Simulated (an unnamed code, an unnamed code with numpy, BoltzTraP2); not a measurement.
# Sr2TeSe (invented, alpha-NaFeO2 type): Seebeck coefficient, 900 K against p-type doping, fitted and tested on a withheld row

System: Sr2TeSe (invented, alpha-NaFeO2 type), 1 Se, 1 Te and 2 Sr in the cell, space group R-3m. Cell as run: a = 7.988, b = 7.988, c = 7.988 Å, angles 33.4, 33.4, 33.4°, 4 atoms. From the study “Band extrema and thermoelectric coefficients of Sr2TeSe (invented, alpha-NaFeO2 type)”.

Method: DFT PBE, scalar-relativistic, plane waves, PAW (unnamed code). Settings shared by all rows: cutoff 420 eV. Semilocal functionals usually give gaps that are too small, and light masses that are too light along with them. Spin–orbit coupling is left out, which can shift and split bands of the heavier elements. The structure was built on a prototype and is not known to exist; its stability against other structures was not tested.

Boltzmann transport in rigid bands with a constant relaxation time, without phonon drag. Mean of the diagonal.

The table, with one value held back:

| p-type doping (cm⁻³) | Seebeck coefficient, 900 K (μV/K) |
| --- | --- |
| 1.000e17 | 872.7 |
| 1.000e18 | 675.3 |
| 3.000e18 | 580.8 |
| 1.000e19 | 477.5 |
| 3.000e19 | 384.2 |
| 1.000e20 | ? |
| 3.000e20 | 201.9 |
| 1.000e21 | 126.8 |

Q: Fit the rows given and predict the Seebeck coefficient, 900 K at p-type doping = 1.000e20 cm⁻³.

**Law.** For a non-degenerate semiconductor the Seebeck coefficient moves by (k/e) ln 10 = 198 μV/K for each decade of carriers, a straight line in log10 n. Only rows with |S| over 200 μV/K (a picked bound, near the onset of degeneracy) and past any maximum of |S| are used. In symbols, S = c0 + c1 log10 n, with Seebeck coefficient, 900 K in μV/K.

**Fit.** Least squares on 6 rows: the means are 18.7385 for log10 n and 532.067 for the value; the sums about the means are Sxx = 7.27229 and Sxy = -1408.18. So c1 = Sxy/Sxx = -193.636 and c0 = 532.067 − c1 × 18.7385 = 4160.51.

| p-type doping (cm⁻³) | log10 n | computed | fit | computed − fit |
| --- | --- | --- | --- | --- |
| 1.000e17 | 17 | 872.7 | 868.70 | 4.00 |
| 1.000e18 | 18 | 675.3 | 675.06 | 0.24 |
| 3.000e18 | 18.477 | 580.8 | 582.70 | -1.90 |
| 1.000e19 | 19 | 477.5 | 481.43 | -3.93 |
| 3.000e19 | 19.477 | 384.2 | 389.06 | -4.86 |
| 3.000e20 | 20.477 | 201.9 | 195.43 | 6.47 |

The slope is -194 μV/K a decade, 98 % of the non-degenerate 198.

**Prediction.** At p-type doping = 1.000e20 cm⁻³, log10 n = 20, so the law predicts 287.79 μV/K. The computed value is 285.0 μV/K, 2.79 below the prediction (1.0 % of it). The row lies between fitted rows, so this is an interpolation. The miss is smaller than the rms residual of the fit, 4.10.

Wall times in the study that this comes from, which may hold more runs than are used here (unnamed code, PBE, Sr2TeSe, 4 atoms, cutoff 420 eV), all on 2 threads of AMD EPYC 9R45 (Zen 5), shared host:

| run | k-mesh | dense mesh | runs | wall time |
| --- | --- | --- | --- | --- |
| SCF | 6×6×6 | – | 1 | 1.4 s |
| cell relaxation | 6×6×6 | – | 1 | 6.7 s |
| cell relaxation | 9×9×9 | – | 2 | 6.9 to 15 s each |
| SCF | 9×9×9 | – | 1 | 2.8 s |
| SCF, dense-mesh levels and bands, from a saved state | 9×9×9 | 18×18×18 | 1 | 17 s |
| SCF and states at listed k-points, from a saved state | 9×9×9 | – | 1 | 6.8 s |

[Hosts, paths, dates, database ids (printed as entryN), source tags and the programs' standing remarks are cut or masked in the printed files.]
